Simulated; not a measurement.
**GaN (F-43m): Be_Ga, q = +1**

Wanted: the geometry of Be_Ga at charge +1 in GaN (F-43m), and the states that it brings. We take a cell of 54 host atoms with 1 Ga taken out and 1 Be put in.

Program: an electronic-structure code. Level of theory: plane-wave PAW DFT, r2SCAN; relaxation of all atoms of a supercell at fixed charge in a uniform background; PAW set soft_1. Results are calculated unless marked as measured.

### Step 1. Starting point

The cell holds 54 atoms: 26 Ga, 27 N and 1 Be. Cell: a = 9.542 Å, b = 9.542 Å, c = 9.542 Å, α = 60.0°, β = 60.0°, γ = 60.0°. It derives from GaN (space group F-43m). Nearest the centre at fractional (0.333, 0.667, 0.667): Be35 at 0.00 Å, N30 at 1.95 Å, N18 at 1.95 Å, N34 at 1.95 Å, N36 at 1.95 Å, Ga33 at 3.18 Å, Ga17 at 3.18 Å, Ga29 at 3.18 Å. The cell carries charge +1.

As a file:

```xyz
54
Lattice="0.0000 6.7473 6.7473 6.7473 0.0000 6.7473 6.7473 6.7473 0.0000" Properties=species:S:1:pos:R:3 pbc="T T T"
Ga    0.0000    0.0000    0.0000
N     1.1245    1.1245    1.1245
Ga    2.2491    2.2491    0.0000
N     3.3736    3.3736    1.1245
Ga    4.4982    4.4982    0.0000
N     5.6227    5.6227    1.1245
Ga    2.2491    0.0000    2.2491
N     3.3736    1.1245    3.3736
Ga    4.4982    2.2491    2.2491
N     5.6227    3.3736    3.3736
Ga    6.7473    4.4982    2.2491
N     7.8718    5.6227    3.3736
Ga    4.4982    0.0000    4.4982
N     5.6227    1.1245    5.6227
Ga    6.7473    2.2491    4.4982
N     7.8718    3.3736    5.6227
Ga    8.9964    4.4982    4.4982
N    10.1209    5.6227    5.6227
Ga    0.0000    2.2491    2.2491
N     1.1245    3.3736    3.3736
Ga    2.2491    4.4982    2.2491
N     3.3736    5.6227    3.3736
Ga    4.4982    6.7473    2.2491
N     5.6227    7.8718    3.3736
Ga    2.2491    2.2491    4.4982
N     3.3736    3.3736    5.6227
Ga    4.4982    4.4982    4.4982
N     5.6227    5.6227    5.6227
Ga    6.7473    6.7473    4.4982
N     7.8718    7.8718    5.6227
Ga    4.4982    2.2491    6.7473
N     5.6227    3.3736    7.8718
Ga    6.7473    4.4982    6.7473
N     7.8718    5.6227    7.8718
Be    8.9964    6.7473    6.7473
N    10.1209    7.8718    7.8718
Ga    0.0000    4.4982    4.4982
N     1.1245    5.6227    5.6227
Ga    2.2491    6.7473    4.4982
N     3.3736    7.8718    5.6227
Ga    4.4982    8.9964    4.4982
N     5.6227   10.1209    5.6227
Ga    2.2491    4.4982    6.7473
N     3.3736    5.6227    7.8718
Ga    4.4982    6.7473    6.7473
N     5.6227    7.8718    7.8718
Ga    6.7473    8.9964    6.7473
N     7.8718   10.1209    7.8718
Ga    4.4982    4.4982    8.9964
N     5.6227    5.6227   10.1209
Ga    6.7473    6.7473    8.9964
N     7.8718    7.8718   10.1209
Ga    8.9964    8.9964    8.9964
N    10.1209   10.1209   10.1209
```

The host's dielectric constants go in as inputs: 6.00 for the electrons alone, 10.56 with the ions, computed on the host (DFPT, PBEsol, on the r2SCAN cell), and a cell off the functional's own equilibrium shifts the ionic part.

The cell's shortest repeat is 9.5 Å.

Spin is on, and the cell's moment is fixed at 2 μB.

### Step 2. Geometry, r2SCAN

Each atom starts 0.05 Å or so off its site in a random direction: a symmetric start keeps its symmetry, and would miss off-centre moves and Jahn–Teller distortions. Forces are taken on a 2×2×2 shifted mesh. The cell holds 1 electron fewer than the neutral one, with a uniform background that keeps it neutral on the whole. The moment is locked at 2 μB to get this spin state; other moments, where tried, are runs of their own.

Contents of qp1_M2.relax/input.yaml:

```yaml
crystal:
  lattice:
    - [0.0, 2.24909694, 2.24909694]
    - [2.24909694, 0.0, 2.24909694]
    - [2.24909694, 2.24909694, 0.0]
  atoms:
    - { symbol: Ga, position: [0.0, 0.0, 0.0] }
    - { symbol: "N", position: [0.25, 0.25, 0.25] }
  supercell: [3, 3, 3]
  defects: [{ substitution: { at: 34, symbol: Be } }]
total_charge: 1
basis:
  ecutwfc: 500
  xc_grid: 2
hamiltonian:
  xc: r2scan
  pseudopotentials: { kind: paw, paw: { folder: soft_1 } }
kpoints:
  mp_grid: { grid: [2, 2, 2], shift: [0.5, 0.5, 0.5] }
magnetization:
  spin_polarized: true
  initial_magnetization: 2
  spin_locking: { lock_magnetization: hard }
scf:
  occupations: { method: fixed }
  max_iter: 100
output:
  forces: true
  charged_corrections:
    epsilon: 6.0
    static_epsilon: 10.56
    defect_position: [0.333333, 0.666667, 0.666667]
relax:
  f_tol: 0.02
  max_steps: 60
  random_displacement: { amplitude: 0.05, seed: 3729 }
checkpoint:
  write: "../qp1_M2.relax.run"
  compress: false
  write_wavefunctions: false
  write_every: 100000
```

Command:

```
$ dft run input.yaml --threads 8 --pin off --max-ram 18841MiB --backend cpu --events-out ev --progress --plain --runs-dir out
```

Numbers of over 12 decimals in the logs are rounded to 6 here.

The log of the run:

```text
[... repeated set-up lines and file paths are left out, and long positions are rounded to six places ...]
Warning: This run holds its total moment fixed (magnetization.spin_locking.lock_magnetization: hard) and mixes its density by anderson or broyden (scf.mixing.algorithm, typed or taken by auto). [...]
Engine: dft, aarch64-unknown-linux-gnu
Pseudopotentials: kind: paw
Pseudopotential: Ga, paw, valence charge 13, recommended cutoff 500 eV (meta_gga), soft_1/Ga.paw
Pseudopotential: N, paw, valence charge 5, recommended cutoff 500 eV (meta_gga), soft_1/N.paw
Pseudopotential: Be, paw, valence charge 2, recommended cutoff 500 eV (meta_gga), soft_1/Be.paw
Functional definition: r2SCAN
  parameter k0 = 0.174
  parameter k1 = 0.065
  parameter a1 = 4.9479
  exchange = r2scan_x(k0 = k0, k1 = k1, a1 = a1)
  correlation = r2scan_c
Crystal: 54 atoms, lattice volume = 614.353 Å³
Basis set: ecut = 500 eV, 15593 PW (Γ), exchange–correlation on 144×144×144 points (8 copies of the dense FFT grid, shifted against one another)
Bands: 292, of which v1, the nominal top of the filled ones, is band 237 counted from 1 (236 counted from 0)
Symmetry: 1 space group operations
k-points: 4 of 8 (time reversal used)
Non-local potential: Ga, projectors of the file, l = 0: 2, l = 1: 2, l = 2: 3, l = 3: 1
Non-local potential: N, projectors of the file, l = 0: 2, l = 1: 2, l = 2: 1
Non-local potential: Be, projectors of the file, l = 0: 2, l = 1: 2, l = 2: 1
PAW form: soft (Blöchl's): semilocal exchange-correlation on the pseudo side does not see the compensation charge
PAW frozen core: Ga, regenerated for the run's functional (the file was generated under x = pbe(κ = 0.804, μ = 0.219515), c = pbe(β = 0.066725))
PAW frozen core: N, regenerated for the run's functional (the file was generated under x = pbe(κ = 0.804, μ = 0.219515), c = pbe(β = 0.066725))
PAW frozen core: Be, regenerated for the run's functional (the file was generated under x = pbe(κ = 0.804, μ = 0.219515), c = pbe(β = 0.066725))
PAW one-centre angular grid: Ga, 590 points (default); XC on 160 Gauss nodes
PAW one-centre angular grid: N, 302 points (default); XC on 160 Gauss nodes
PAW one-centre angular grid: Be, 302 points (default); XC on 224 Gauss nodes
Initial density: superposition of atomic densities (chi_scale 0.1, normalization cell, long waves kept (reshape's long-wave potential 0.13 eV rms))
Starting moments: Σ|m| = 2 μB on 54 of 54 sites
Initial wavefunctions: pseudopotential atomic-orbital guess
Functional: x = r2scan, c = r2scan; τ floored in thin density (d = 2e-4 eV/Å³)
SCF iter   1: F=—  HF=-109085.167227 eV  |F-HF|=—  |Δ(HF+E_count)|=         —  Δρ=6.12e-2 (↑5.89e-2 ↓6.12e-2)  dr2=6.68e1  dr2_τ=1.80e0  dr2_m=2.06e-1  M=2.000 μB ∫|m|=2.065 μB  β_m=1.20  ethr=3.10e-3  ⟨swp⟩=4.0  Hψ=6182  notcnv=0  defer=394
preconditioner: auto → Resta (q_TF=auto, 2.613 Å⁻¹)  ε∞=4.3  [insulator: Δε(μ)=0.021 eV  Ē_g=17.859 eV  n_scr=168 (ndim 8)  ℏωp=32.6 eV  f_vac=0.000  ε∞_Penn≈4.3]
spin=Collinear: Resta preconditioning applied to the charge; magnetization (m = ρ↑ − ρ↓) channel mixes plain (no charge-response kernel on spin).
SCF iter   2: F=—  HF=-109073.479766 eV  |F-HF|=—  |Δ(HF+E_count)|=    1.17e1  Δρ=3.87e-2 (↑3.87e-2 ↓3.73e-2)  dr2=2.40e1  dr2_τ=9.62e-2  dr2_m=1.23e-2  M=2.000 μB ∫|m|=2.334 μB  β_m=1.20  ethr=3.10e-3  ⟨swp⟩=2.1  Hψ=4430  notcnv=0  defer=416  κ⁻¹=1.0e0(r=1)
SCF iter   3: F=—  HF=-109071.253579 eV  |F-HF|=—  |Δ(HF+E_count)|=    2.23e0  Δρ=1.79e-2 (↑1.65e-2 ↓1.79e-2)  dr2=4.21e0  dr2_τ=2.40e-2  dr2_m=1.74e-2  M=2.000 μB ∫|m|=2.486 μB  β_m=1.20  ethr=3.10e-3  ⟨swp⟩=2.0  Hψ=3837  notcnv=0  defer=415  κ⁻¹=8.1e-2(r=2)
SCF iter   4: F=—  HF=-109071.042078 eV  |F-HF|=—  |Δ(HF+E_count)|=   2.12e-1  Δρ=9.67e-3 (↑9.67e-3 ↓9.24e-3)  dr2=1.27e0  dr2_τ=1.40e-2  dr2_m=5.06e-3  M=2.000 μB ∫|m|=2.448 μB  β_m=1.20  ethr=8.88e-4  ⟨swp⟩=2.0  Hψ=2880  notcnv=0  defer=422  κ⁻¹=2.5e-2(r=3)
SCF iter   5: F=—  HF=-109070.975495 eV  |F-HF|=—  |Δ(HF+E_count)|=   6.66e-2  Δρ=4.02e-3 (↑3.80e-3 ↓4.02e-3)  dr2=2.86e-1  dr2_τ=3.10e-3  dr2_m=3.27e-3  M=2.000 μB ∫|m|=2.412 μB  β_m=1.20  ethr=2.69e-4  ⟨swp⟩=2.0  Hψ=2342  notcnv=0  defer=419  κ⁻¹=4.4e-3(r=4)
SCF iter   6: F=—  HF=-109071.003678 eV  |F-HF|=—  |Δ(HF+E_count)|=   2.82e-2  Δρ=2.30e-3 (↑1.81e-3 ↓2.30e-3)  dr2=6.21e-2  dr2_τ=7.09e-4  dr2_m=1.26e-3  M=2.000 μB ∫|m|=2.396 μB  β_m=1.20  ethr=6.03e-5  ⟨swp⟩=2.5  Hψ=3888  notcnv=0  defer=424  κ⁻¹=1.2e-3(r=5)
SCF iter   7: F=—  HF=-109071.024038 eV  |F-HF|=—  |Δ(HF+E_count)|=   2.04e-2  Δρ=1.60e-3 (↑1.60e-3 ↓1.43e-3)  dr2=2.53e-2  dr2_τ=1.50e-4  dr2_m=1.26e-4  M=2.000 μB ∫|m|=2.409 μB  β_m=1.20  ethr=1.31e-5  ⟨swp⟩=2.5  Hψ=3657  notcnv=0  defer=424  κ⁻¹=3.5e-4(r=6)
SCF iter   8: F=—  HF=-109071.036594 eV  |F-HF|=—  |Δ(HF+E_count)|=   1.26e-2  Δρ=9.03e-4 (↑8.05e-4 ↓9.03e-4)  dr2=8.29e-3  dr2_τ=4.92e-5  dr2_m=1.37e-4  M=2.000 μB ∫|m|=2.417 μB  β_m=1.20  ethr=5.35e-6  ⟨swp⟩=3.0  Hψ=3775  notcnv=0  defer=424  κ⁻¹=8.4e-5(r=7)
SCF iter   9: F=—  HF=-109071.039280 eV  |F-HF|=—  |Δ(HF+E_count)|=   2.69e-3  Δρ=3.47e-4 (↑3.47e-4 ↓3.35e-4)  dr2=1.62e-3  dr2_τ=1.65e-5  dr2_m=4.45e-5  M=2.000 μB ∫|m|=2.415 μB  β_m=1.20  ethr=1.75e-6  ⟨swp⟩=2.0  Hψ=3903  notcnv=0  defer=424  κ⁻¹=3.7e-5(r=8)
SCF iter  10: F=—  HF=-109071.039388 eV  |F-HF|=—  |Δ(HF+E_count)|=   1.07e-4  Δρ=1.62e-4 (↑1.62e-4 ↓1.53e-4)  dr2=3.06e-4  dr2_τ=3.22e-6  dr2_m=5.86e-6  M=2.000 μB ∫|m|=2.415 μB  β_m=1.20  ethr=3.41e-7  ⟨swp⟩=2.0  Hψ=3021  notcnv=0  defer=424  κ⁻¹=1.8e-5(r=8)
SCF iter  11: F=—  HF=-109071.039527 eV  |F-HF|=—  |Δ(HF+E_count)|=   1.40e-4  Δρ=7.17e-5 (↑7.17e-5 ↓6.82e-5)  dr2=4.69e-5  dr2_τ=6.30e-7  dr2_m=1.67e-6  M=2.000 μB ∫|m|=2.415 μB  β_m=1.20  ethr=6.45e-8  ⟨swp⟩=2.0  Hψ=3774  notcnv=0  defer=424  κ⁻¹=5.6e-5(r=8)
SCF iter  12: F=—  HF=-109071.039605 eV  |F-HF|=—  |Δ(HF+E_count)|=   7.74e-5  Δρ=4.08e-5 (↑4.08e-5 ↓3.67e-5)  dr2=1.21e-5  dr2_τ=1.91e-7  dr2_m=1.91e-7  M=2.000 μB ∫|m|=2.414 μB  β_m=1.20  ethr=9.90e-9  ⟨swp⟩=2.0  Hψ=3810  notcnv=0  defer=424  κ⁻¹=1.7e-5(r=8)
SCF iter  13: F=-109071.039657 eV  HF=-109071.039643 eV  |F-HF|=1.40e-5  |Δ(HF+E_count)|=   3.86e-5  Δρ=2.30e-5 (↑2.22e-5 ↓2.30e-5)  dr2=4.06e-6  dr2_τ=4.85e-8  dr2_m=2.12e-8  M=2.000 μB ∫|m|=2.414 μB  ethr=2.11e-9  ⟨swp⟩=3.0  Hψ=6160  notcnv=0
SCF 1 converged in 13 iterations: F = -109071.039657 eV  dr2 = 4.06e-6
  greatest PAW one-centre occupation: 0.994 electrons in one spin orbital (limit 2), on the Ga atom at site 16 (counted from 0), in its partial waves of l = 2
[...]
SCF iter   1: F=—  HF=-109072.809142 eV  |F-HF|=—  |Δ(HF+E_count)|=         —  Δρ=6.49e-5 (↑4.34e-5 ↓6.49e-5)  dr2=5.45e-5  dr2_τ=1.96e-5  dr2_m=2.73e-6  M=2.000 μB ∫|m|=2.421 μB  β_m=1.20  ethr=1.40e-7  ⟨swp⟩=2.1  Hψ=4519  notcnv=0  defer=419
SCF iter   2: F=—  HF=-109072.809110 eV  |F-HF|=—  |Δ(HF+E_count)|=   3.23e-5  Δρ=3.70e-5 (↑3.56e-5 ↓3.70e-5)  dr2=2.41e-5  dr2_τ=8.29e-8  dr2_m=6.61e-8  M=2.000 μB ∫|m|=2.420 μB  β_m=1.20  ethr=1.15e-8  ⟨swp⟩=2.0  Hψ=4233  notcnv=0  defer=401  κ⁻¹=1.0e0(r=1)
SCF iter   3: F=—  HF=-109072.809107 eV  |F-HF|=—  |Δ(HF+E_count)|=   2.89e-6  Δρ=2.15e-5 (↑2.15e-5 ↓2.14e-5)  dr2=7.69e-6  dr2_τ=3.55e-8  dr2_m=2.65e-8  M=2.000 μB ∫|m|=2.420 μB  β_m=1.20  ethr=5.08e-9  ⟨swp⟩=2.0  Hψ=3479  notcnv=0  defer=401  κ⁻¹=1.6e-1(r=2)
SCF iter   4: F=—  HF=-109072.809106 eV  |F-HF|=—  |Δ(HF+E_count)|=   6.70e-7  Δρ=1.03e-5 (↑1.03e-5 ↓1.01e-5)  dr2=1.99e-6  dr2_τ=1.60e-8  dr2_m=4.20e-9  M=2.000 μB ∫|m|=2.420 μB  β_m=1.20  ethr=1.62e-9  ⟨swp⟩=2.0  Hψ=3631  notcnv=0  defer=401  κ⁻¹=3.1e-2(r=3)
SCF iter   5: F=—  HF=-109072.809106 eV  |F-HF|=—  |Δ(HF+E_count)|=   1.42e-7  Δρ=3.47e-6 (↑3.41e-6 ↓3.47e-6)  dr2=1.89e-7  dr2_τ=1.76e-9  dr2_m=3.48e-9  M=2.000 μB ∫|m|=2.421 μB  β_m=1.20  ethr=4.19e-10  ⟨swp⟩=2.0  Hψ=3647  notcnv=0  defer=401  κ⁻¹=1.9e-3(r=4)
SCF iter   6: F=—  HF=-109072.809106 eV  |F-HF|=—  |Δ(HF+E_count)|=   2.07e-8  Δρ=2.39e-6 (↑2.17e-6 ↓2.39e-6)  dr2=7.28e-8  dr2_τ=5.26e-10  dr2_m=4.86e-10  M=2.000 μB ∫|m|=2.420 μB  β_m=1.20  ethr=2.11e-11  ⟨swp⟩=3.0  Hψ=6003  notcnv=0  κ⁻¹=7.0e-4(r=5)
SCF iter   7: F=-109072.809106 eV  HF=-109072.809106 eV  |F-HF|=4.07e-10  |Δ(HF+E_count)|=   8.69e-9  Δρ=9.69e-7 (↑9.69e-7 ↓9.67e-7)  dr2=1.41e-8  dr2_τ=1.63e-10  dr2_m=3.07e-10  M=2.000 μB ∫|m|=2.420 μB  ethr=1.54e-11  ⟨swp⟩=3.0  Hψ=5409  notcnv=0
SCF 6 converged in 7 iterations: F = -109072.809106 eV  dr2 = 1.41e-8
relax step   6: F+E_penalty+E_count = -109072.80910636 eV  Δ(F+E_penalty+E_count) = -7.219e-5 eV  max|allowed force component| = 6.828e-3 eV/Å  Δτ_max = 0.0026 Å  (7 SCF iters, accepted)
NSCF: frozen V_eff on 4 k-points
the band table was solved once a step of the walk had ended and its energy, with any forces and stress, was formed, with the checks that follow a solve (8992 applications of the Hamiltonian). They found nothing against the state; [...]
iter 1 solved again at ethr=2.96e-12 eV; its pass at ethr=3.10e-3 eV (dr2=1.40e-8 eV) is discarded
SCF iter   1: F=—  HF=-109072.809106 eV  |F-HF|=—  |Δ(HF+E_count)|=         —  Δρ=9.70e-7 (↑9.70e-7 ↓9.67e-7)  dr2=1.40e-8  dr2_τ=1.63e-10  dr2_m=3.09e-10  M=2.000 μB ∫|m|=2.420 μB  β_m=1.20  ethr=2.96e-12  ⟨swp⟩=2.0  Hψ=8369  notcnv=0
SCF iter   2: F=-109072.809106 eV  HF=-109072.809106 eV  |F-HF|=1.48e-9  |Δ(HF+E_count)|=   1.28e-9  Δρ=7.00e-7 (↑6.73e-7 ↓7.00e-7)  dr2=7.20e-9  dr2_τ=5.40e-11  dr2_m=1.69e-11  M=2.000 μB ∫|m|=2.420 μB  ethr=2.96e-12  ⟨swp⟩=2.0  Hψ=4264  notcnv=0
SCF 7 converged in 2 iterations: F = -109072.809106 eV  dr2 = 7.20e-9
NSCF: frozen V_eff on 4 k-points
the band table was solved once a step of the walk had ended and its energy, with any forces and stress, was formed, with the checks that follow a solve (7044 applications of the Hamiltonian). They found nothing against the state; [...]
SCF converged after 2 iterations
Stability not checked: this state was not tested for a lower state beside it, because the mixer in use, unlike msr1, does not test its closes by its own steps (another_mixer; see scf.mixing.algorithm and scf.lower_state_search)
Magnetization: 2.0000 μB (238.0000 up, 236.0000 down)
Absolute magnetization: 2.4215 μB (∫|ρ↑−ρ↓|, with the PAW one-centre terms)
Spin contamination: 0.0037 ħ² per cell (⟨S²⟩ above its minimum at these occupations)
Per-site moments (μB) at R_I (Å): [(0.00151896, 0.803074), (0.042451, 0.803694), (0.00157408, 0.802862), [... 51 left out ...]
Free energy (F): -109072.809106 eV
Harris-Foulkes:  -109072.809106 eV  (|F-HF|=1.48e-9)
Internal energy: -109072.809106 eV  (E = F + TS)
E sigma→0 (E₀):  -109072.809106 eV
Fermi energy:    8.949013 (↑ 9.019208, ↓ 8.755235) eV
--- Per-component energies (eV) ---
  E_band       = -510.285767
  E_kinetic    = 6367.984768
  E_local      = -37742.919241  (includes V_loc(G=0)·N_el)
  E_nonlocal   = -1343.673524
  E_hartree    = 23747.212581
  E_xc         = -3073.963191
  E_vxc        = -3723.339910  (∫ρ·V_xc dr)
  E_paw        = -55859.333727  (= ΣΔE_a)
  E_vpaw       = -11766.450426  (= ΣTr[D̂ρ^β])
  E_aug_tail   = 0.000423  (compensation charges beyond the density's cutoff)
  E_vtau       = 203.686744  (kinetic-family band-sum trace: ∫τ·v_τ [+ j·A + Jᵃ·Aᵃ] dr)
  E_ewald      = -41150.327218
  E_core_change = -17.789976  (= ΣΔE_core)
  E_smearing   = -0.000000  (= −TS)
  E_closure    = -0.000000  (closes the sum)
  E_deformation_potential = 17.819670  (in the stress; not in F)
  Σ components = -109072.809106   (vs F -109072.809106, Δ=0.00e0)
--- Forces (eV/Å), atoms counted from 1 ---
  atom   1  Ga     0.00116588     0.00018491     0.00025715
  atom   2  N     -0.00071240    -0.00076151     0.00005414
  [... 14 atoms left out ...]
  atom  17  Ga    -0.00038078    -0.00077169    -0.00092899
  atom  18  N      0.00064751     0.00211036     0.00122367
  [... 6 atoms left out ...]
  atom  25  Ga     0.00052920    -0.00044911     0.00000230
  [... 3 atoms left out ...]
  atom  29  Ga    -0.00037412    -0.00011371    -0.00112484
  atom  30  N      0.00251396    -0.00168831     0.00304525
  [... 2 atoms left out ...]
  atom  33  Ga     0.00084142    -0.00019426    -0.00070585
  atom  34  N      0.00013532    -0.00064573     0.00158969
  atom  35  Be    -0.00417571    -0.00182408    -0.00685233
  atom  36  N      0.00386481     0.00523327     0.00487235
  [... 10 atoms left out ...]
  atom  47  Ga     0.00116424     0.00096839     0.00132029
  [... 7 atoms left out ...]
  max |Σ_I F_I| component: 1.78e-3 eV/Å
--- Charged-cell corrections in eV (Makov–Payne, q = +1.000 e, ε = 10.560) ---
  F (periodic)     = -109072.809106  (uncorrected; the corrections below are reported, never added to it)
  E_corr1          = +0.231646  (monopole, q²α_M/2εL)
  F Makov-Payne    = -109072.577460  (F + E_corr1; no measured alignment; for a localised charge, not one spread in a band: unchecked)
  no potential alignment in this run, which stands beside a crystal: run the host's input off dft write-host-input, and read the two finished runs by dft place-levels (neither reads a slab, a wire or a sheet, whose cell leaves a vacuum)
--- Band table (eV; the first three rows and the last of 8) ---
  k-point 0 ↑: bands = ["-7.5289", "-7.0643", "-6.8830", "-6.8830", [... 284 left out ...] "18.5400", "18.7261", "19.3852", "19.8404"]
  k-point 1 ↑: bands = ["-7.3505", "-7.1877", "-7.0466", "-6.9514", [... 284 left out ...] "18.2902", "18.8388", "19.0286", "19.1550"]
  [... further k-points left out ...]
--- Relaxed structure (6 steps of the walk, 6 accepted, 0 SCFs on fresh bases) ---
  F+E_penalty+E_count = -109072.80910636 eV   max|allowed force component| = 6.828e-3 eV/Å
  atoms:
    - { symbol: Ga, position: [0.000205, 0.000187, -0.000620] }
    - { symbol: N, position: [0.083408, 0.083614, 0.082824] }
    [... 14 atoms left out ...]
    - { symbol: Ga, position: [0.004090, 0.667428, 0.666619] }
    - { symbol: N, position: [0.097622, 0.745602, 0.744782] }
    [... 6 atoms left out ...]
    - { symbol: Ga, position: [0.333915, 0.337493, -0.005444] }
    [... 3 atoms left out ...]
    - { symbol: Ga, position: [0.333977, 0.337540, 0.666615] }
    - { symbol: N, position: [0.412155, 0.431051, 0.744793] }
    [... 2 atoms left out ...]
    - { symbol: Ga, position: [0.333984, 0.667425, 0.336718] }
    - { symbol: N, position: [0.412146, 0.745593, 0.430273] }
    - { symbol: Be, position: [0.333250, 0.666757, 0.665793] }
    - { symbol: N, position: [0.412208, 0.745673, 0.744853] }
    [... 10 atoms left out ...]
    - { symbol: Ga, position: [0.661913, 0.337486, 0.666553] }
    [... 7 atoms left out ...]
```

Elapsed: 5.9 min, on 8 threads of Arm Neoverse V2, shared host; peak memory 8.5 GiB.

Relaxation path:

```csv
step,energy less that of the first step (eV),largest force component (eV/Å)
1,0.0000,1.6700
2,-1.3081,0.8915
3,-1.7668,0.1009
4,-1.7692,0.0317
5,-1.7694,0.0211
6,-1.7694,0.0068
```

The atoms that moved most (Å, from the sites as typed, ahead of the random displacement, the mean shift of all atoms taken out):

```csv
atom,dx,dy,dz,length
N34,0.064,0.064,-0.063,0.110
N18,-0.063,0.064,0.064,0.110
N30,0.064,-0.063,0.064,0.110
N36,-0.062,-0.062,-0.062,0.108
Ga17,0.007,0.030,0.030,0.043
Ga29,0.030,0.007,0.030,0.043
Ga33,0.030,0.030,0.007,0.043
Ga25,-0.007,-0.030,0.029,0.043
```

The largest force component ends at 0.0068 eV/Å, within the tolerance of 0.02 eV/Å. The energy fell by 1.77 eV, counted from the randomly displaced start.

Neighbours of Be35 at the end:

```csv
atom,distance (Å)
N34,1.835
N18,1.836
N30,1.836
N36,1.846
Ga33,3.133
Ga17,3.134
Ga29,3.134
Ga21,3.138
Ga51,3.138
Ga5,3.139
Ga47,3.139
Ga13,3.139
Ga25,3.139
Ga23,3.143
Ga53,3.143
Ga31,3.144
```

### Step 3. What came out

```yaml
charge: +1
total_moment: 2.00 μB, locked in the input
energy_over_the_lowest_state_of_this_charge_uncorrected: 0.03 eV
energy_gained_in_the_first_finished_relaxation_of_this_state_as_set_up: 1.77 eV, from the randomly displaced start
largest_displacement_from_the_ideal_sites: 0.11 Å
neighbours_of_be35: N 1.83, N 1.84, N 1.84, N 1.85, Ga 3.13, Ga 3.13, Ga 3.13, Ga 3.14, Ga 3.14, Ga 3.14, Ga 3.14, Ga 3.14, Ga 3.14, Ga 3.14 Å
move_of_be35_off_its_site: 0.01 Å
```

At charge +1 the cell relaxes by 1.77 eV from its start (a figure that depends in part on that start) in its first finished relaxation; after the last one (r2SCAN) atoms stand up to 0.11 Å from the ideal sites. Another run of this charge, with another spin or start, lies 0.03 eV lower under r2SCAN at a 2×2×2 shifted mesh, a margin that sampling or further relaxation can turn. The energy fell by 1.769 eV from the randomly displaced start; against the sites as typed, N34 ends farthest off, by 0.11 Å, once the mean shift is taken out. The character of the states at the filling edge was not obtained, because no run with that analysis finished for this charge. Keep in mind: r2SCAN makes the gap too small and tends to spread out bound carriers.

[Logs are printed without paths, hosts, clocks, repeated set-up lines and the standing remarks that a program may print on its own settings, such as how far it seeks lower states.]

[Hosts, paths, dates, database ids (printed as entryN), source tags and the programs' standing remarks are cut or masked in the printed files.]

[A defect's name tells the site on which it was built; relaxed atoms can leave that site.]

[For some hosts the program warned that the k-mesh of the response run may be too coarse for force constants and the static dielectric constant; such warnings are not shown here.]
